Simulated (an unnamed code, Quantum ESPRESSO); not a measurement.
# vacuum gap of 5.0 Å between two Pd(100) faces: ballistic transmission, part 2 of 4

Aim: the zero-bias transmission with pwcond for this junction: vacuum gap of 5.0 Å between two Pd(100) faces.

Quantum ESPRESSO 7.5; plane-wave DFT, PBE, GBRV ultrasoft pseudopotentials; cross-check by the unnamed code with PAW datasets.

So far. Step 2 (SCF with pw.x): The run needed 15 iterations to bring the estimated error under 1e-07 Ry; the largest force on any atom, held or free, is 0.08 eV/Å.

## 3. The open system

Level of this step: transmission by pwcond, lead and junction from one cell; plane-wave DFT, PBE, GBRV ultrasoft pseudopotentials (Quantum ESPRESSO).

prefixt takes both regions from one run: the lead from 0 to bdl, the scattering region from bdl to bds (units of alat). ikind = 1 puts the same lead on both sides. The program's T_tot counts both spins in a run without spin; the tables below give T per spin.

Contents of cond.in:

```
&inputcond
  outdir = './out'
  prefixt = 'scf'
  tran_file = 'cond.dat'
  bdl = 2.8284271247
  bds = 12.4012889797
  ikind = 1
  ewind = 4.0
  epsproj = 1e-05
  nz1 = 7
  energy0 = 0.4
  denergy = -0.4
/
15
  0.00000000 0.00000000 0.01562500
  0.00000000 0.12500000 0.06250000
  0.00000000 0.25000000 0.06250000
  0.00000000 0.37500000 0.06250000
  0.00000000 0.50000000 0.03125000
  0.12500000 0.12500000 0.06250000
  0.12500000 0.25000000 0.12500000
  0.12500000 0.37500000 0.12500000
  0.12500000 0.50000000 0.06250000
  0.25000000 0.25000000 0.06250000
  0.25000000 0.37500000 0.12500000
  0.25000000 0.50000000 0.06250000
  0.37500000 0.37500000 0.06250000
  0.37500000 0.50000000 0.06250000
  0.50000000 0.50000000 0.01562500
3
```

The run is started by

```sh
OMP_NUM_THREADS=1 mpirun -n 4 pwcond.x -in cond.in > cond.out
```

What it wrote:

```text
[banner, memory and clock lines left out]
Program PWCOND v.7.5 starts

          URL

     ./out/scf.save/

     IMPORTANT: XC functional enforced from input :
     Exchange-correlation= PBE
                           (   1   4   3   4   0   0   0)
     Any further DFT definition will be discarded
     Please, verify this is what you really want

     negative rho (up, down):  1.240E+00 0.000E+00
     Reading collected, re-writing distributed wavefunctions

===== INPUT FILE containing all the regions =====

     GEOMETRY:

     lattice parameter (alat)  =       5.2648  a.u.
     the volume                =    1809.7021 (a.u.)^3
     the cross section         =      27.7179 (a.u.)^2
     l of the unit cell        =      12.4013 (alat)
     number of atoms/cell      =           16
     number of atomic types    =            1

     crystal axes: (cart. coord. in units of alat)
               a(1) = (  1.0000  0.0000  0.0000 )
               a(2) = (  0.0000  1.0000  0.0000 )
               a(3) = (  0.0000  0.0000 12.4013 )

   Cartesian axes

     site n.     atom                  positions (alat units)
          1        Pd     tau(  1)=(  0.0000  0.0000 12.4013  )
          2        Pd     tau(  2)=(  0.5000  0.5000  0.7071  )
          3        Pd     tau(  3)=(  0.0000  0.0000  1.4142  )
          4        Pd     tau(  4)=(  0.5000  0.5000  2.1213  )
          5        Pd     tau(  5)=(  0.0000  0.0000  2.8284  )
          6        Pd     tau(  6)=(  0.5000  0.5000  3.5355  )
          7        Pd     tau(  7)=(  0.0000  0.0000  4.2426  )
          8        Pd     tau(  8)=(  0.5000  0.5000  4.9497  )
          9        Pd     tau(  9)=(  0.0000  0.0000  6.7444  )
         10        Pd     tau( 10)=(  0.5000  0.5000  7.4515  )
         11        Pd     tau( 11)=(  0.0000  0.0000  8.1586  )
         12        Pd     tau( 12)=(  0.5000  0.5000  8.8658  )
         13        Pd     tau( 13)=(  0.0000  0.0000  9.5729  )
         14        Pd     tau( 14)=(  0.5000  0.5000 10.2800  )
         15        Pd     tau( 15)=(  0.0000  0.0000 10.9871  )
         16        Pd     tau( 16)=(  0.5000  0.5000 11.6942  )

     nr1s                      =           24
     nr2s                      =           24
     nr3s                      =          270
     nr1sx                     =           24
     nr2sx                     =           24
     nr3sx                     =          270
     nr1                       =           24
     nr2                       =           24
     nr3                       =          300
     nr1x                      =           24
     nr2x                      =           24
     nr3x                      =          300

 _______________________________
  Radii of nonlocal spheres:

     type       ibeta     ang. mom.          radius (alat units)
       Pd         1         0                    0.4428
       Pd         2         0                    0.4428
       Pd         3         1                    0.4428
       Pd         4         1                    0.4428
       Pd         5         2                    0.4428
       Pd         6         2                    0.4428
----- General information -----

--- T calc. with identical leads (ikind=1) ---

     nrx                       =           24
     nry                       =           24
     nz1                       =            7

     energy0               =         4.0E-01
     denergy               =        -4.0E-01
     nenergy               =          3
     ecut2d                =         4.0E+01
     ewind                 =         4.0E+00
     epsproj               =         1.0E-05

     number of k_|| points=   15
                       cryst. coord.
        k(    1) = (   0.0000000   0.0000000), wk =   0.0156250
        k(    2) = (   0.0000000   0.1250000), wk =   0.0625000
        k(    3) = (   0.0000000   0.2500000), wk =   0.0625000
        k(    4) = (   0.0000000   0.3750000), wk =   0.0625000
        k(    5) = (   0.0000000   0.5000000), wk =   0.0312500
        k(    6) = (   0.1250000   0.1250000), wk =   0.0625000
        k(    7) = (   0.1250000   0.2500000), wk =   0.1250000
        k(    8) = (   0.1250000   0.3750000), wk =   0.1250000
        k(    9) = (   0.1250000   0.5000000), wk =   0.0625000
        k(   10) = (   0.2500000   0.2500000), wk =   0.0625000
        k(   11) = (   0.2500000   0.3750000), wk =   0.1250000
        k(   12) = (   0.2500000   0.5000000), wk =   0.0625000
        k(   13) = (   0.3750000   0.3750000), wk =   0.0625000
        k(   14) = (   0.3750000   0.5000000), wk =   0.0625000
        k(   15) = (   0.5000000   0.5000000), wk =   0.0156250
----- Information about left/right lead -----

     nocros                   =           18
     noins                    =           54
     norb                     =           90
     norbf                    =          234
     nrz                      =           62

      iorb      type   ibeta   ang. mom.   m       position (alat)
        1        1       1        0        1   taunew(   1)=(  0.0000  0.0000  0.0000)
        2        1       2        0        1   taunew(   2)=(  0.0000  0.0000  0.0000)
        3        1       3        1        1   taunew(   3)=(  0.0000  0.0000  0.0000)
        4        1       3        1        2   taunew(   4)=(  0.0000  0.0000  0.0000)
        5        1       3        1        3   taunew(   5)=(  0.0000  0.0000  0.0000)
        6        1       4        1        1   taunew(   6)=(  0.0000  0.0000  0.0000)
        7        1       4        1        2   taunew(   7)=(  0.0000  0.0000  0.0000)
        8        1       4        1        3   taunew(   8)=(  0.0000  0.0000  0.0000)
        9        1       5        2        1   taunew(   9)=(  0.0000  0.0000  0.0000)
       10        1       5        2        2   taunew(  10)=(  0.0000  0.0000  0.0000)
       11        1       5        2        3   taunew(  11)=(  0.0000  0.0000  0.0000)
       12        1       5        2        4   taunew(  12)=(  0.0000  0.0000  0.0000)
       13        1       5        2        5   taunew(  13)=(  0.0000  0.0000  0.0000)
       14        1       6        2        1   taunew(  14)=(  0.0000  0.0000  0.0000)
       15        1       6        2        2   taunew(  15)=(  0.0000  0.0000  0.0000)
       16        1       6        2        3   taunew(  16)=(  0.0000  0.0000  0.0000)
       17        1       6        2        4   taunew(  17)=(  0.0000  0.0000  0.0000)
       18        1       6        2        5   taunew(  18)=(  0.0000  0.0000  0.0000)
       19        1       1        0        1   taunew(  19)=(  0.5000  0.5000  0.7071)
[...]
228        1       5        2        4   taunew( 228)=(  0.0000  0.0000  9.5729)
      229        1       5        2        5   taunew( 229)=(  0.0000  0.0000  9.5729)
      230        1       6        2        1   taunew( 230)=(  0.0000  0.0000  9.5729)
      231        1       6        2        2   taunew( 231)=(  0.0000  0.0000  9.5729)
      232        1       6        2        3   taunew( 232)=(  0.0000  0.0000  9.5729)
      233        1       6        2        4   taunew( 233)=(  0.0000  0.0000  9.5729)
      234        1       6        2        5   taunew( 234)=(  0.0000  0.0000  9.5729)
 ngper, shell number =           89          15
 ngper, n2d =           89          51
---  E-Ef =    0.4000000  k =    0.0000000   0.0000000
---  ie =          1  ik =          1
 Nchannels of the left tip =            1
 Right moving states:
   k1(2pi/a)   k2(2pi/a)   E-Ef (eV)
   0.4341906  -0.0000034   0.4000000
 Left moving states:
   k1(2pi/a)   k2(2pi/a)   E-Ef (eV)
  -0.4341906  -0.0000034   0.4000000

 to transmit
 Band j to band i transmissions and reflections:
    j         i     |T_ij|^2    |R_ij|^2

    1 -->     1     0.34114     0.65886
   Total T_j, R_j =    0.34114  0.65886

E-Ef(ev), T(x2 spins) =    0.4000000   0.6822765
---  E-Ef =    0.0000000  k =    0.0000000   0.0000000
---  ie =          2  ik =          1
 Nchannels of the left tip =            4
 Right moving states:
   k1(2pi/a)   k2(2pi/a)   E-Ef (eV)
  -0.3364928  -0.0000011   0.0000000
  -0.3418161  -0.0000060   0.0000000
  -0.3424713  -0.0000060   0.0000000
   0.3730131  -0.0000036   0.0000000
 Left moving states:
   k1(2pi/a)   k2(2pi/a)   E-Ef (eV)
   0.3364928  -0.0000011   0.0000000
   0.3418161  -0.0000060   0.0000000
   0.3424712  -0.0000060   0.0000000
  -0.3730131  -0.0000036   0.0000000

 to transmit
 Band j to band i transmissions and reflections:
    j         i     |T_ij|^2    |R_ij|^2

    1 -->     1     0.00000     1.00000
    1 -->     2     0.00000     0.00000
    1 -->     3     0.00000     0.00000
    1 -->     4     0.00000     0.00000
   Total T_j, R_j =    0.00000  1.00000

    2 -->     1     0.00000     0.00000
    2 -->     2     0.00003     0.99997
    2 -->     3     0.00000     0.00000
    2 -->     4     0.00000     0.00000
   Total T_j, R_j =    0.00003  0.99997

    3 -->     1     0.00000     0.00000
    3 -->     2     0.00000     0.00000
    3 -->     3     0.00003     0.99996
    3 -->     4     0.00000     0.00000
   Total T_j, R_j =    0.00003  0.99997

    4 -->     1     0.00000     0.00000
    4 -->     2     0.00000     0.00000
    4 -->     3     0.00000     0.00000
    4 -->     4     0.26945     0.73055
   Total T_j, R_j =    0.26945  0.73055

E-Ef(ev), T(x2 spins) =    0.0000000   0.5390446
---  E-Ef =   -0.4000000  k =    0.0000000   0.0000000
---  ie =          3  ik =          1
 Nchannels of the left tip =            4
 Right moving states:
   k1(2pi/a)   k2(2pi/a)   E-Ef (eV)
   0.1017656  -0.0000011  -0.4000000
   0.3077671  -0.0000039  -0.4000000
   0.4512737  -0.0000061  -0.4000000
   0.4517488  -0.0000061  -0.4000000
 Left moving states:
   k1(2pi/a)   k2(2pi/a)   E-Ef (eV)
  -0.1017656  -0.0000011  -0.4000000
  -0.3077672  -0.0000039  -0.4000000
  -0.4512737  -0.0000061  -0.4000000
  -0.4517488  -0.0000061  -0.4000000

 to transmit
 Band j to band i transmissions and reflections:
    j         i     |T_ij|^2    |R_ij|^2

    1 -->     1     0.00000     1.00000
    1 -->     2     0.00000     0.00000
    1 -->     3     0.00000     0.00000
    1 -->     4     0.00000     0.00000
   Total T_j, R_j =    0.00000  1.00000

    2 -->     1     0.00000     0.00000
    2 -->     2     0.22253     0.77747
    2 -->     3     0.00000     0.00000
    2 -->     4     0.00000     0.00000
   Total T_j, R_j =    0.22253  0.77747

    3 -->     1     0.00000     0.00000
    3 -->     2     0.00000     0.00000
    3 -->     3     0.00001     0.99999
    3 -->     4     0.00000     0.00000
   Total T_j, R_j =    0.00001  0.99999

    4 -->     1     0.00000     0.00000
    4 -->     2     0.00000     0.00000
    4 -->     3     0.00000     0.00000
    4 -->     4     0.00001     0.99999
   Total T_j, R_j =    0.00001  0.99999

E-Ef(ev), T(x2 spins) =   -0.4000000   0.4451239
 ngper, shell number =           91          45
 ngper, n2d =           91          52
[... further energies and points left out ...]
---  E-Ef =    0.4000000  k =    0.5000000   0.5000000
---  ie =          1  ik =         15
 Nchannels of the left tip =            0
 Right moving states:
   k1(2pi/a)   k2(2pi/a)   E-Ef (eV)
 Left moving states:
   k1(2pi/a)   k2(2pi/a)   E-Ef (eV)

 to transmit
          E-Ef(ev), T =    0.4000000   0.0000000
---  E-Ef =    0.0000000  k =    0.5000000   0.5000000
---  ie =          2  ik =         15
 Nchannels of the left tip =            4
 Right moving states:
   k1(2pi/a)   k2(2pi/a)   E-Ef (eV)
  -0.1583903  -0.0000083   0.0000000
  -0.1810648  -0.0000078   0.0000000
  -0.1810648  -0.0000078   0.0000000
  -0.3870943  -0.0000009   0.0000000
 Left moving states:
   k1(2pi/a)   k2(2pi/a)   E-Ef (eV)
   0.1583902  -0.0000083   0.0000000
   0.1810648  -0.0000078   0.0000000
   0.1810648  -0.0000078   0.0000000
   0.3870943  -0.0000009   0.0000000

 to transmit
 Band j to band i transmissions and reflections:
    j         i     |T_ij|^2    |R_ij|^2

    1 -->     1     0.00038     0.99961
    1 -->     2     0.00000     0.00000
    1 -->     3     0.00000     0.00000
    1 -->     4     0.00000     0.00000
   Total T_j, R_j =    0.00038  0.99962

    2 -->     1     0.00000     0.00000
    2 -->     2     0.00027     0.00870
    2 -->     3     0.00000     0.99102
    2 -->     4     0.00000     0.00000
   Total T_j, R_j =    0.00027  0.99973

    3 -->     1     0.00000     0.00000
    3 -->     2     0.00000     0.99102
    3 -->     3     0.00027     0.00870
    3 -->     4     0.00000     0.00000
   Total T_j, R_j =    0.00027  0.99973

    4 -->     1     0.00000     0.00000
    4 -->     2     0.00000     0.00000
    4 -->     3     0.00000     0.00000
    4 -->     4     0.00055     0.99945
   Total T_j, R_j =    0.00055  0.99945

E-Ef(ev), T(x2 spins) =    0.0000000   0.0029547
---  E-Ef =   -0.4000000  k =    0.5000000   0.5000000
---  ie =          3  ik =         15
 Nchannels of the left tip =            4
 Right moving states:
   k1(2pi/a)   k2(2pi/a)   E-Ef (eV)
  -0.2921807  -0.0000079  -0.4000000
  -0.2921807  -0.0000079  -0.4000000
   0.3809396  -0.0000009  -0.4000000
  -0.4573645  -0.0000079  -0.4000000
 Left moving states:
   k1(2pi/a)   k2(2pi/a)   E-Ef (eV)
   0.2921807  -0.0000079  -0.4000000
   0.2921807  -0.0000079  -0.4000000
  -0.3809396  -0.0000009  -0.4000000
   0.4573644  -0.0000079  -0.4000000

 to transmit
 Band j to band i transmissions and reflections:
    j         i     |T_ij|^2    |R_ij|^2

    1 -->     1     0.00033     0.00379
    1 -->     2     0.00000     0.99588
    1 -->     3     0.00000     0.00000
    1 -->     4     0.00000     0.00000
   Total T_j, R_j =    0.00033  0.99967

    2 -->     1     0.00000     0.99588
    2 -->     2     0.00033     0.00379
    2 -->     3     0.00000     0.00000
    2 -->     4     0.00000     0.00000
   Total T_j, R_j =    0.00033  0.99967

    3 -->     1     0.00000     0.00000
    3 -->     2     0.00000     0.00000
    3 -->     3     0.00019     0.99981
    3 -->     4     0.00000     0.00000
   Total T_j, R_j =    0.00019  0.99981

    4 -->     1     0.00000     0.00000
    4 -->     2     0.00000     0.00000
    4 -->     3     0.00000     0.00000
    4 -->     4     0.00038     0.99962
   Total T_j, R_j =    0.00038  0.99962

E-Ef(ev), T(x2 spins) =   -0.4000000   0.0024415
   T_tot     0.40000      0.10820E+00
   T_tot     0.00000      0.10860E+00
   T_tot    -0.40000      0.16266E+00

Note: The following floating-point exceptions are signalling: IEEE_UNDERFLOW_FLAG
Note: The following floating-point exceptions are signalling: IEEE_UNDERFLOW_FLAG
Note: The following floating-point exceptions are signalling: IEEE_UNDERFLOW_FLAG
Note: The following floating-point exceptions are signalling: IEEE_UNDERFLOW_FLAG
```

The run finished, but its numbers are not taken as the system's. The fault: channel counts that the second code doesn't bear out, a failure of the reduced basis or of the integration along z.

[end of part 2 of 4]

[Logs are printed without paths, hosts, clocks, repeated set-up lines and the standing remarks that a program may print on its own settings, such as how far it seeks lower states.]

[Hosts, paths, dates, database ids (printed as entryN), source tags and the programs' standing remarks are cut or masked in the printed files.]

[Maps of the electrostatic potential energy from the unnamed code leave out the sawtooth potential of an applied field or a dipole correction, so their vacuum need not be flat; planar profiles and work functions include it.]
